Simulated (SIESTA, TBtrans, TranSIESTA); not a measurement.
# Transport through 4 layers of CaO(001) between Ta(100) leads (relaxed at zero bias, lead layers held), part 2 of 4

Aim: how much does the transmission of 4 layers of CaO(001) between Ta(100) leads (relaxed at zero bias, lead layers held) hang on the level of theory, and what does each level cost? The current runs along the third cell vector; the first and last atoms are layers of the leads.

SIESTA 5.4.2, TranSIESTA 5.4.2 and TBtrans 5.4.2; PBE, numerical atomic orbitals (DZP), PseudoDojo norm-conserving files converted to PSML; other levels are named step by step (the session's first sound run).

So far. Step 2 (Relaxation with the leads held): The path lists 10 of the run's 11 geometries; the energy of the last one is missing from the table. From the first geometry to the last the energy changes by -0.826 eV. Step 3 (The electrode): SIESTA lists orbital radii in bohr. The longest on the lead's atoms, 6.78 bohr, is 3.59 Å, so two such orbitals overlap up to 7.17 Å; the nearest atoms of layers two apart are 8.63 Å apart.

**4. Self-consistent junction, 0 V**

This step: PBE, numerical atomic orbitals (DZP), PseudoDojo norm-conserving files converted to PSML; open system by non-equilibrium Green functions (TranSIESTA 5.4.2).

System of this step: 4 layers of CaO(001) between Ta(100) leads as built, then relaxed. The cell holds 20 atoms: 12 Ta, 4 O and 4 Ca. Cell: a = 3.320 Å, b = 3.320 Å, c = 29.980 Å, α = 90.0°, β = 90.0°, γ = 90.0°. Regions: left electrode layer, 4 atoms (4 Ta); scattering region, 12 atoms (4 Ta, 4 O and 4 Ca); right electrode layer, 4 atoms (4 Ta). The structure's axis is c.

Now the junction itself. A periodic cycle gives a start, then the density is found from Green functions with open boundaries, summed on a complex contour that starts below the deepest valence shell.

The input, DEV.fdf:

```
SystemLabel DEV
NumberOfAtoms 20
NumberOfSpecies 3
%block ChemicalSpeciesLabel
  1 73 Ta
  2 8 O
  3 20 Ca
%endblock ChemicalSpeciesLabel
LatticeConstant 1.0 Ang
%block LatticeVectors
  3.320000 0.000000 0.000000
  0.000000 3.320000 0.000000
  0.000000 0.000000 29.980000
%endblock LatticeVectors
AtomicCoordinatesFormat Ang
%block AtomicCoordinatesAndAtomicSpecies
  0.000000 0.000000 0.830000 1
  1.660000 1.660000 2.490000 1
  0.000000 0.000000 4.150000 1
  1.660000 1.660000 5.810000 1
  0.000000 -0.000000 7.489552 1
  1.660000 1.660000 8.880706 1
  1.660000 1.660000 11.224863 2
  -0.000000 -0.000000 11.172694 3
  -0.000000 -0.000000 13.724969 2
  1.660000 1.660000 13.729278 3
  1.660000 1.660000 16.254879 2
  0.000000 -0.000000 16.250936 3
  -0.000000 -0.000000 18.754915 2
  1.660000 1.660000 18.807401 3
  -0.000000 -0.000000 21.099097 1
  1.660000 1.660000 22.490498 1
  0.000000 0.000000 24.170000 1
  1.660000 1.660000 25.830000 1
  0.000000 0.000000 27.490000 1
  1.660000 1.660000 29.150000 1
%endblock AtomicCoordinatesAndAtomicSpecies
XC.Functional GGA
XC.Authors PBE
PAO.BasisSize DZP
PAO.EnergyShift 0.01 Ry
PAO.SplitNorm 0.15
Mesh.Cutoff 300 Ry
ElectronicTemperature 300 K
Spin non-polarized
MaxSCFIterations 200
SCF.MustConverge true
SCF.DM.Tolerance 0.002
SCF.H.Tolerance 0.03 eV
TS.SCF.DM.Tolerance 0.0001
TS.SCF.H.Tolerance 2.205e-04 Ry
SCF.Mixer.Method Pulay
SCF.Mixer.Weight 0.05
SCF.Mixer.History 10
WriteMullikenPop 1
%block kgrid.MonkhorstPack
  8 0 0 0.0
  0 8 0 0.0
  0 0 2 0.0
%endblock kgrid.MonkhorstPack
%block TS.Elecs
  Left
  Right
%endblock TS.Elecs
%block TS.Elec.Left
  HS ELEC.TSHS
  DM-init bulk
  chemical-potential Left
  semi-inf-direction -A3
  electrode-position 1
  bulk true
  Eta 0.0001 eV
  Out-of-core true
  tbt.Out-of-core false
%endblock TS.Elec.Left
%block TS.Elec.Right
  HS ELEC.TSHS
  DM-init bulk
  chemical-potential Right
  semi-inf-direction +A3
  electrode-position end -1
  bulk true
  Eta 0.0001 eV
  Out-of-core true
  tbt.Out-of-core false
%endblock TS.Elec.Right
%block TS.ChemPots
  Left
  Right
%endblock TS.ChemPots
%block TS.ChemPot.Left
  mu V/2
  contour.eq
    begin
      C-Left
      T-Left
    end
%endblock TS.ChemPot.Left
%block TS.Contour.C-Left
  part circle
  from -90.0 eV + V/2 to -10 kT + V/2
  points 40
  method g-legendre
%endblock TS.Contour.C-Left
%block TS.Contour.T-Left
  part tail
  from prev to inf
  points 10
  method g-fermi
%endblock TS.Contour.T-Left
%block TS.ChemPot.Right
  mu -V/2
  contour.eq
    begin
      C-Right
      T-Right
    end
%endblock TS.ChemPot.Right
%block TS.Contour.C-Right
  part circle
  from -90.0 eV - V/2 to -10 kT - V/2
  points 40
  method g-legendre
%endblock TS.Contour.C-Right
%block TS.Contour.T-Right
  part tail
  from prev to inf
  points 10
  method g-fermi
%endblock TS.Contour.T-Right
TS.Elecs.Neglect.Principal true
TS.Contours.Eq.Pole 2.5 eV
%block TS.Contours.nEq
  neq
%endblock TS.Contours.nEq
%block TS.Contour.nEq.neq
  part line
  from -|V|/2 - 5 kT to |V|/2 + 5 kT
  delta 0.02 eV
  method mid-rule
%endblock TS.Contour.nEq.neq
Diag.ParallelOverK true
SaveElectrostaticPotential true
DM.UseSaveDM true
SolutionMethod transiesta
TS.Voltage 0 eV
TS.SCF.dQ.Converge false
TS.Contours.nEq.Eta 0.005 eV
```

The run is started by

```sh
> OMP_NUM_THREADS=1 mpirun -n 4 siesta DEV.fdf > dzp.scf0.out
```

Output:

```text
[set-up: chosen lines alone; mixer, timer, moment and ruler lines and repeats of a warning are left out throughout]
                           *  WELCOME TO SIESTA  *
reinit: Reading from file DEV.fdf
reinit: System Label: DEV
Semicore shell(s) with  8 electrons included in the valence for Ta
Semicore shell(s) with  8 electrons included in the valence for Ca
# WARNING: This information might be incomplete!
siesta: System type = bulk
initatomlists: Number of atoms, orbitals, and projectors:     20   316   508
redata: Spin configuration                          = none
redata: Mesh Cutoff                                 =   300.0000 Ry
redata: Max. number of SCF Iter                     =      200
Total number of electrons:   220.000000
siesta: k-grid: Number of k-points = 77
Electrode: Left has very few k-points in the semi-infinite direction, at least 20 is recommended.
ts: Voltage                                         =    0.0000 Volts
ts: Electronic temperature                          =  300.000000 K
ts: Solution method                                 =    BTD
ts:           >> Electrodes <<
ts: >> Left
ts:   Semi-infinite direction for electrode         = negative wrt. E3
ts:   Chemical shift                                =    0.000000 eV
ts:   Electronic temperature                        =  300.000000 K
ts:   Bulk H, S in electrode region                 =    T
ts: >> Right
ts:   Semi-infinite direction for electrode         = positive wrt. E3
ts:   Chemical shift                                =    0.000000 eV
ts:   Electronic temperature                        =  300.000000 K
ts:   Bulk H, S in electrode region                 =    T
ts:            >> Residual contour <<
ts:    Number of poles                              =   16
ts:          >> Equilibrium contour <<
 Left principal cell is perfect!
 Right principal cell is perfect!
Attempting to read DM, EDM from TSDE file... Failed...
Attempting to read DM from file... Failed...
transiesta: Initialization run using siesta
InitMesh: MESH = 36 x 36 x 320 = 414720
InitMesh: Mesh cutoff (required, used) =   300.000   314.875 Ry
[...]
iscf     Eharris(eV)        E_KS(eV)     FreeEng(eV)     dDmax    Ef(eV) dHmax(eV)
   scf:    1   -27169.757778   -27241.914900   -27241.942900  1.401616 -2.845342 33.076975
   scf:    2   -27231.795511   -27243.229971   -27243.262232  0.084904 -2.774239 37.459884
   scf:    3   -27227.320337   -27246.798220   -27246.819137  0.135948 -3.021601 40.607713
   scf:    4   -27263.036533   -27256.525703   -27256.550262  0.085217 -2.949212 15.991359
   scf:    5   -27258.826825   -27258.673862   -27258.698229  0.056055 -2.990053 12.191161
   scf:    6   -27260.797140   -27260.397219   -27260.421222  0.019737 -3.010374  6.991170
   scf:    7   -27263.605901   -27263.389640   -27263.413372  0.162414 -3.286221 14.272264
   scf:    8   -27264.394812   -27263.933449   -27263.957522  0.023358 -3.307738 10.861157
   scf:    9   -27264.792073   -27264.851800   -27264.879122  0.078148 -3.463000  4.003687
   scf:   10   -27263.892296   -27264.760940   -27264.789956  0.052137 -3.538474  7.535498
   scf:   11   -27264.814342   -27265.105131   -27265.134552  0.057387 -3.575493  2.719966
   scf:   12   -27265.145661   -27265.141884   -27265.171514  0.011867 -3.628906  3.332394
   scf:   13   -27265.207327   -27265.199424   -27265.228954  0.012941 -3.620689  0.327973
   scf:   14   -27265.205191   -27265.203469   -27265.233056  0.008877 -3.628415  0.311091
   scf:   15   -27265.203785   -27265.203962   -27265.233540  0.001889 -3.628662  0.145737
   scf:   16   -27265.204601   -27265.204342   -27265.233928  0.001566 -3.633558  0.143978
   scf:   17   -27265.204494   -27265.204463   -27265.234050  0.000410 -3.635388  0.033969
   scf:   18   -27265.204562   -27265.204518   -27265.234113  0.000416 -3.635703  0.039209
   scf:   19   -27265.204623   -27265.204581   -27265.234193  0.000789 -3.636706  0.057111
   scf:   20   -27265.204630   -27265.204613   -27265.234232  0.000355 -3.637007  0.020125
SCF Convergence by DM+H criterion
max |DM_out - DM_in|         :     0.0003554207
max |H_out - H_in|      (eV) :     0.0201249138
SCF cycle converged after 20 iterations
[...]
*  WELCOME TO TRANSIESTA  *
[...]
transiesta: Initializing bulk DM in electrodes.
[...]
transiesta: Charge distribution, target =    220.00000
Total charge                  [Q]  :    219.91677
Device                        [D]  :    114.11480
Left                          [E1] :    49.98545
Left                 / device [C1] :     1.90820
Right                         [E2] :    49.98545
Right                / device [C2] :     1.90831
Other                         [O]  :      2.01455
Excess charge                [dQ]  : -8.32328E-02
ts-q:         D        E1        C1        E2        C2         dQ
ts-q:   115.477    49.985     0.848    49.985     0.894 -0.795E+00
[...]
iscf     Eharris(eV)        E_KS(eV)     FreeEng(eV)     dDmax    Ef(eV) dHmax(eV)
ts-scf:    1   -31934.398584   -31950.732965   -31950.732965  0.211444 -3.637007 13.522279
ts-q:   115.189    49.985     1.974    49.985     1.887  0.104E+01
[... further lines left out ...]
ts-q:   114.965    49.985     1.476    49.985     1.483 -0.902E-01
ts-scf:   16   -31964.341479   -31965.369087   -31965.369087  0.007645 -3.637007  1.022260
ts-q:   114.982    49.985     1.511    49.985     1.511 -0.104E-01
ts-scf:   17   -31967.791843   -31966.595515   -31966.595515  0.008643 -3.637007  0.196079
ts-q:   114.986    49.985     1.519    49.985     1.519  0.994E-02
ts-scf:   18   -31967.200268   -31966.899023   -31966.899023  0.002045 -3.637007  0.024549
ts-q:   114.991    49.985     1.529    49.985     1.527  0.323E-01
ts-scf:   19   -31967.399149   -31967.150418   -31967.150418  0.003095 -3.637007  0.300084
ts-q:   114.984    49.985     1.518    49.985     1.520  0.684E-02
ts-scf:   20   -31966.465339   -31966.809039   -31966.809039  0.002947 -3.637007  0.059743
ts-q:   114.980    49.985     1.513    49.985     1.515 -0.635E-02
ts-scf:   21   -31966.466698   -31966.637982   -31966.637982  0.001603 -3.637007  0.196729
ts-q:   114.983    49.985     1.519    49.985     1.520  0.713E-02
ts-scf:   22   -31967.019714   -31966.829460   -31966.829460  0.001507 -3.637007  0.027590
ts-q:   114.985    49.985     1.522    49.985     1.522  0.140E-01
ts-scf:   23   -31967.005915   -31966.917886   -31966.917886  0.000814 -3.637007  0.057656
ts-q:   114.984    49.985     1.520    49.985     1.520  0.931E-02
ts-scf:   24   -31966.787140   -31966.852494   -31966.852494  0.000537 -3.637007  0.001250
ts-q:   114.984    49.985     1.520    49.985     1.520  0.964E-02
ts-scf:   25   -31966.868528   -31966.860516   -31966.860516  0.000078 -3.637007  0.003388
ts-q:   114.984    49.985     1.520    49.985     1.520  0.957E-02
ts-scf:   26   -31966.858106   -31966.859310   -31966.859310  0.000013 -3.637007  0.003566
ts-q:   114.984    49.985     1.520    49.985     1.520  0.923E-02
ts-scf:   27   -31966.850251   -31966.854776   -31966.854776  0.000041 -3.637007  0.000801
SCF Convergence by DM+H criterion
max |DM_out - DM_in|         :     0.0000406688
max |H_out - H_in|      (eV) :     0.0008012036
     Q(TS) - Q(dev)          :     0.0092294941
SCF cycle converged after 27 iterations
[...]
siesta: E_KS(eV) =           -27264.2389
[...]
Max    1.529748    constrained
[...]
Max    1.529748    constrained
[...]
transiesta: Charge distribution, target =    220.00000
Total charge                  [Q]  :    220.00923
Device                        [D]  :    114.98417
Left                          [E1] :    49.98545
Left                 / device [C1] :     1.51957
Right                         [E2] :    49.98545
Right                / device [C2] :     1.52005
Other                         [O]  :      2.01455
Excess charge                [dQ]  :  9.22949E-03
[...]
siesta: Final energy (eV):
siesta:  Band Struct. =   -6176.140991
siesta:       Kinetic =    8251.410314
siesta:       Hartree =    5907.517190
siesta:         Edftu =       0.000000
siesta:       Eso     =       0.000000
siesta:    Ext. field =       0.000000
siesta:         Exch. =   -5677.111164
siesta:         Corr. =    -416.056764
siesta:     Bulk bias =       0.000000
siesta:   Exch.-corr. =   -6093.167928
siesta:  Ion-electron =  -21639.492046
siesta:       Ion-ion =  -13690.506422
siesta:       Ekinion =       0.000000
siesta: D3 dispersion =       0.000000
siesta:         Total =  -27264.238891
ts:         E-dN  =       0.000000
ts:     Band Stru =   -3046.976706
ts:       Kinetic =    4553.033447
ts:      Ion-elec =  -22643.731063
ts:         Total =  -31966.854776
siesta:         Fermi =      -3.637007
siesta: Atomic forces (eV/Ang):
siesta:      1    0.000000   -0.000000    0.000671
siesta:      2    0.000000   -0.000000    0.091999
siesta:      3    0.000003   -0.000004   -0.096297
siesta:      4   -0.000002    0.000006   -0.613638
siesta:      5   -0.000000   -0.000001    1.529748
siesta:      6   -0.000000   -0.000000   -1.261717
siesta:      7    0.000000   -0.000000    0.054127
siesta:      8   -0.000000    0.000000   -0.053657
siesta:      9    0.000000   -0.000000    0.017048
siesta:     10   -0.000000    0.000000    0.007277
siesta:     11    0.000000   -0.000000   -0.015651
siesta:     12   -0.000000    0.000000   -0.009045
siesta:     13    0.000000   -0.000000   -0.053957
siesta:     14   -0.000000    0.000000    0.052444
siesta:     15   -0.000000   -0.000000    1.266186
siesta:     16   -0.000000   -0.000001   -1.525058
siesta:     17   -0.000002    0.000006    0.606228
siesta:     18    0.000003   -0.000004    0.096427
siesta:     19    0.000000   -0.000000   -0.091870
siesta:     20    0.000000   -0.000000   -0.000729
siesta: ----------------------------------------
siesta:    Tot   -0.000000    0.000000    0.000534
[...]
WARNING: BASIS_ENTHALPY and BASIS_HARRIS_ENTHALPY files are deprecated. They will be removed in future releases.
[...]
Mulliken Atomic Populations:
Atom #   charge [q] valence [e]  Species
     1    -0.000000   13.000000  Ta
     2    -0.000301   13.000301  Ta
     3    -0.002169   13.002169  Ta
     4     0.249962   12.750038  Ta
     5    -0.259061   13.259061  Ta
     6    -0.065719   13.065719  Ta
     7    -0.895999    6.895999  O
     8     0.925630    9.074370  Ca
     9    -1.023437    7.023437  O
    10     1.066573    8.933427  Ca
    11    -1.023459    7.023459  O
    12     1.066600    8.933400  Ca
    13    -0.896062    6.896062  O
    14     0.925640    9.074360  Ca
    15    -0.065937   13.065937  Ta
    16    -0.258743   13.258743  Ta
    17     0.249719   12.750281  Ta
    18    -0.002166   13.002166  Ta
    19    -0.000301   13.000301  Ta
    20    -0.000000   13.000000  Ta
--------------------
 Total    -0.009229
[...]
Job completed
Job completed
```

Wall time 4.3 min (4 MPI ranks of Arm Neoverse V1, shared host); peak memory 1.1 GiB.

This step gave:

- orbitals: 316
- excess charge of the open region: 0.00923 e

The open region is not held to a fixed charge; it ends 0.0092 electron over neutrality, which is small. The largest force on an atom between the electrode layers and over 3 Å from them is 1.3 eV/Å.

(Continued in part 3 of 4.)

[Logs are printed without paths, hosts, clocks, repeated set-up lines and the standing remarks that a program may print on its own settings, such as how far it seeks lower states.]

[Hosts, paths, dates, database ids (printed as entryN), source tags and the programs' standing remarks are cut or masked in the printed files.]

[The hand estimate by Mott's formula is printed only where it lies within 25 % of the full integral.]
